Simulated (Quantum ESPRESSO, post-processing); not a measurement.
# puckered SnSe, 1 layer: a series in strain along the second axis, part 2 of 2

Wanted: a table for puckered SnSe, 1 layer against strain along the second axis, and what can be fitted to it.

Quantum ESPRESSO 7.5; plane-wave DFT, PBE, GBRV ultrasoft pseudopotentials.

So far. Step 3 (Relaxation with pw.x, -4 %): The relaxation lowers the energy by 1 meV an atom. Step 6 (Bands along a path, -4 %): Along this path the valence top lies near X and the conduction bottom near Y.

### 10. Self-consistent run, 3 %

m7.scf.in

```
&control
  prefix = 'm7.scf'
  outdir = './out'
  pseudo_dir = './pseudo'
  calculation = 'scf'
  tprnfor = .true.
/
&system
  ibrav = 0
  nat = 4
  ntyp = 2
  ecutwfc = 40
  ecutrho = 200
  occupations = 'smearing'
  smearing = 'fd'
  degauss = 0.002
  nbnd = 24
/
&electrons
  conv_thr = 1e-09
  mixing_beta = 0.4
  electron_maxstep = 120
  mixing_mode = 'plain'
/
ATOMIC_SPECIES
  Sn  118.7100  sn_pbe_v1.4.uspp.F.UPF
  Se  78.9710  se_pbe_v1.uspp.F.UPF
CELL_PARAMETERS angstrom
  4.32011601700000 0.00000000000000 0.00000000000000
  0.00000000000000 4.39139888695000 0.00000000000000
  0.00000000000000 0.00000000000000 17.79360000000000
ATOMIC_POSITIONS crystal
  Sn  0.022108017200 0.000000000000 0.423461467400
  Se  0.477891982800 0.500000000000 0.424139164400
  Se  0.977891982800 0.000000000000 0.575860835600
  Sn  0.522108017200 0.500000000000 0.576538532600
K_POINTS automatic
  8 8 1 0 0 0
```

The run is started by

```console
OMP_NUM_THREADS=1 mpirun -n 4 pw.x -nk 4 -in m7.scf.in > m7.scf.out
```

Elapsed: 51 s, on 4 MPI ranks of Arm Neoverse V1, shared host; peak memory 0.81 GiB; 3.4 min of CPU time.

This step gave:

```
free energy                          : -5521.1367 eV
Fermi energy                         : -0.0694 eV
valence top, on the run's zero       : -0.5835 eV
conduction bottom, on the run's zero : 0.4431 eV
gap by band count                    : 1.027 eV
```

### 11. Relaxation with pw.x, 4 %

m8.relax.in

```
&control
  prefix = 'm8.relax'
  outdir = './out'
  pseudo_dir = './pseudo'
  nstep = 40
  forc_conv_thr = 0.0003
  calculation = 'relax'
  tstress = .true.
/
&system
  ibrav = 0
  nat = 4
  ntyp = 2
  ecutwfc = 50
  ecutrho = 250
  occupations = 'smearing'
  smearing = 'fd'
  degauss = 0.002
/
&electrons
  conv_thr = 1e-09
  mixing_beta = 0.4
  electron_maxstep = 120
  mixing_mode = 'plain'
/
&ions
/
ATOMIC_SPECIES
  Sn  118.7100  sn_pbe_v1.4.uspp.F.UPF
  Se  78.9710  se_pbe_v1.uspp.F.UPF
CELL_PARAMETERS angstrom
  4.32011601700000 0.00000000000000 0.00000000000000
  0.00000000000000 4.43403382760000 0.00000000000000
  0.00000000000000 0.00000000000000 17.79360000000000
ATOMIC_POSITIONS crystal
  Sn  0.016648836500 0.000000000000 0.422892239200
  Se  0.483351163500 0.500000000000 0.423994904900
  Se  0.983351163500 0.000000000000 0.576005095100
  Sn  0.516648836500 0.500000000000 0.577107760800
K_POINTS automatic
  8 8 1 0 0 0
```

The run is started by

```console
OMP_NUM_THREADS=1 mpirun -n 4 pw.x -nk 4 -in m8.relax.in > m8.relax.out
```

Elapsed: 19 min, on 4 MPI ranks; peak memory 1.1 GiB.

Relaxation path:

| step | energy less that of the first step (eV) | largest force (eV/Å) |
| --- | --- | --- |
| 1 | 0.0000 | 0.1043 |
| 2 | -0.0007 | 0.0873 |
| 3 | -0.0012 | 0.0703 |
| 4 | -0.0019 | 0.0460 |
| 5 | -0.0023 | 0.0298 |
| 6 | -0.0024 | 0.0332 |
| 7 | -0.0025 | 0.0356 |
| 8 | -0.0027 | 0.0369 |
| 9 | -0.0030 | 0.0380 |
| 10 | -0.0034 | 0.0396 |
| 11 | -0.0037 | 0.0345 |
| 12 | -0.0038 | 0.0241 |
| 13 | -0.0039 | 0.0110 |
| 14 | -0.0039 | 0.0098 |
| 15 | -0.0039 | 0.0115 |
| 16 | -0.0039 | 0.0123 |
| 17 | -0.0040 | 0.0121 |
| 18 | -0.0040 | 0.0101 |
| 19 | -0.0040 | 0.0057 |

The atoms that moved most (Å):

| atom | dx | dy | dz | length |
| --- | --- | --- | --- | --- |
| Sn4 | 0.033 | 0.000 | -0.009 | 0.034 |
| Sn1 | 0.033 | 0.000 | 0.009 | 0.034 |
| Se2 | -0.033 | 0.000 | 0.008 | 0.034 |
| Se3 | -0.033 | 0.000 | -0.008 | 0.034 |

The relaxation lowers the energy by 1 meV an atom.

This step gave:

```
free energy  : -5521.3000 eV
Fermi energy : -0.1564 eV
```

### 12. SCF with pw.x, 4 %

m8.scf.in

```
&control
  prefix = 'm8.scf'
  outdir = './out'
  pseudo_dir = './pseudo'
  calculation = 'scf'
  tprnfor = .true.
/
&system
  ibrav = 0
  nat = 4
  ntyp = 2
  ecutwfc = 40
  ecutrho = 200
  occupations = 'smearing'
  smearing = 'fd'
  degauss = 0.002
  nbnd = 24
/
&electrons
  conv_thr = 1e-09
  mixing_beta = 0.4
  electron_maxstep = 120
  mixing_mode = 'plain'
/
ATOMIC_SPECIES
  Sn  118.7100  sn_pbe_v1.4.uspp.F.UPF
  Se  78.9710  se_pbe_v1.uspp.F.UPF
CELL_PARAMETERS angstrom
  4.32011601700000 0.00000000000000 0.00000000000000
  0.00000000000000 4.43403382760000 0.00000000000000
  0.00000000000000 0.00000000000000 17.79360000000000
ATOMIC_POSITIONS crystal
  Sn  0.024229738700 0.000000000000 0.423402547000
  Se  0.475770261300 0.500000000000 0.424434664500
  Se  0.975770261300 0.000000000000 0.575565335500
  Sn  0.524229738700 0.500000000000 0.576597453000
K_POINTS automatic
  8 8 1 0 0 0
```

The run is started by

```console
OMP_NUM_THREADS=1 mpirun -n 4 pw.x -nk 4 -in m8.scf.in > m8.scf.out
```

It took 53 s on 4 MPI ranks; peak memory 0.7 GiB.

Numbers from this step:

| Property | Result |
| --- | --- |
| free energy | -5521.1273 eV |
| Fermi energy | -0.155 eV |
| valence top, on the run's zero | -0.6546 eV |
| conduction bottom, on the run's zero | 0.3421 eV |
| gap by band count | 0.9967 eV |

### 13. The series side by side

The series in one table, energies over the lowest:

| strain along the second axis | energy (eV) | gap along the path (eV) | upper vacuum level over the valence top of the mesh (eV) | lower vacuum level over that top (eV) |
| --- | --- | --- | --- | --- |
| -4 % | 0.0825 | 0.3099 | 3.989 | 3.989 |
| -3 % | 0.0538 | 0.4285 | 4.066 | 4.066 |
| -2 % | 0.0317 | 0.5483 | 4.142 | 4.142 |
| -1 % | 0.0155 | 0.6721 | 4.221 | 4.221 |
| 0 % | 0.0050 | 0.7778 | 4.295 | 4.295 |
| 1 % | 0.0000 | 0.8403 | 4.366 | 4.366 |
| 2 % | 0.0004 | 0.8554 | 4.443 | 4.443 |
| 3 % | 0.0054 | 0.8279 | 4.474 | 4.474 |
| 4 % | 0.0148 | 0.8166 | 4.51 | 4.51 |

### 14. Worked from the printed numbers

A parabola through the energies within ±2 % has E = 27.57 eV × ε² -0.781 eV × ε; for the curvature, over A = 18.419 Å² this is 27.57 × 2/18.419 × 16.02 = 48 N/m.

### 15. Results

```yaml
in_plane_stiffness_along_the_strain: 48 N/m
gap_along_the_path_at_minus_4_and_at_4: 0.31, 0.82 eV
upper_vacuum_level_over_the_valence_top_of_the_mesh_at_minus_4_and_at_4: 3.99, 4.51 eV
lower_vacuum_level_over_that_top_at_minus_4_and_at_4: 3.99, 4.51 eV
```

What this shows: The series holds 9 members; in-plane stiffness along the strain: 48 N/m (PBE, GBRV ultrasoft). The energy is lowest near 1 %, far from the reference cell, so the stiffness about zero is no equilibrium value. From -4 % to 4 % the gap along the path goes from 0.31 to 0.82 eV by way of 0.86 at 2 %. From -4 % to 4 % the upper vacuum level over the valence top of the mesh rises from 3.99 to 4.51 eV. From -4 % to 4 % the lower vacuum level over that top rises from 3.99 to 4.51 eV. Semilocal gaps are too small; the 1×1 cell can't ripple over many cells under compression as a free sheet would. No spin-orbit coupling.

[Logs are printed without paths, hosts, clocks, repeated set-up lines and the standing remarks that a program may print on its own settings, such as how far it seeks lower states.]

[Hosts, paths, dates, database ids (printed as entryN), source tags and the programs' standing remarks are cut or masked in the printed files.]

[Maps of the electrostatic potential energy from the unnamed code leave out the sawtooth potential of an applied field or a dipole correction, so their vacuum need not be flat; planar profiles and work functions include it.]
